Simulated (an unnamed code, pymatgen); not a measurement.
## Simulating diffraction from YSc3

Wanted: positions, intensities and indices of the lines of YSc3. The structure is made up (other elements in a known structure type) and was relaxed with DFT (PBEsol) in that symmetry; it need not be stable.

Library: pymatgen 2026.9.24; kinematic powder neutron diffraction, constant wavelength, bound coherent scattering lengths of natural elements, Lorentz factor 1/(sin² θ cos θ), nuclear scattering alone.

## Run 1: neutrons of λ = 2.52 Å

File run.py:

```python
from pymatgen.analysis.diffraction.neutron import NDCalculator
from pymatgen.core import Lattice, Structure

s = Structure.from_spacegroup(
    "Pm-3m", Lattice.cubic(4.66269),
    ["Y", "Sc"],
    [[0, 0, 0],
     [0.5, 0, 0.5]], tol=1e-3)
print(s.composition.formula, "|", len(s), "sites | density %.3f g/cm^3" % s.density)
calc = NDCalculator(wavelength=2.52, debye_waller_factors={"Y": 0.71, "Sc": 1.03})
pat = calc.get_pattern(s, two_theta_range=(10, 90))
print("2theta      d       I   hkl x multiplicity")
for tt, d, i, hkls in zip(pat.x, pat.d_hkls, pat.y, pat.hkls):
    if i >= 1:
        print("%7.3f %7.4f %7.2f  " % (tt, d, i) + " ".join("(" + " ".join(map(str, h["hkl"])) + ")x%d" % h["multiplicity"] for h in hkls))
```

```console
$ python run.py
```

```text
Y1 Sc3 | 4 sites | density 3.666 g/cm^3
2theta      d       I   hkl x multiplicity
 31.356  4.6627    2.21  (1 0 0)x6
 44.935  3.2970    2.22  (1 1 0)x12
 55.816  2.6920  100.00  (1 1 1)x8
 65.430  2.3313   57.77  (2 0 0)x6
 74.350  2.0852    1.84  (2 1 0)x24
 82.894  1.9035    1.57  (2 1 1)x24
```

Time and hardware: 1.1 s on 4 threads of Arm Neoverse V2 (shared host), peak memory 0.17 GiB.

6 lines are printed; the strongest is 111 at 55.82° (d = 2.692 Å).

**Reading.** The cell of run 1 is cubic, Pm-3m. In the true structure no condition holds for general hkl: the lattice is primitive. The space group sets no further condition on zones or rows. Absences alone leave P23, Pm-3, P432, P-43m and Pm-3m; intensities must choose among them.

[Logs are printed without paths, hosts, clocks, repeated set-up lines and the standing remarks that a program may print on its own settings, such as how far it seeks lower states.]

[A formula made up here can match a known compound.]
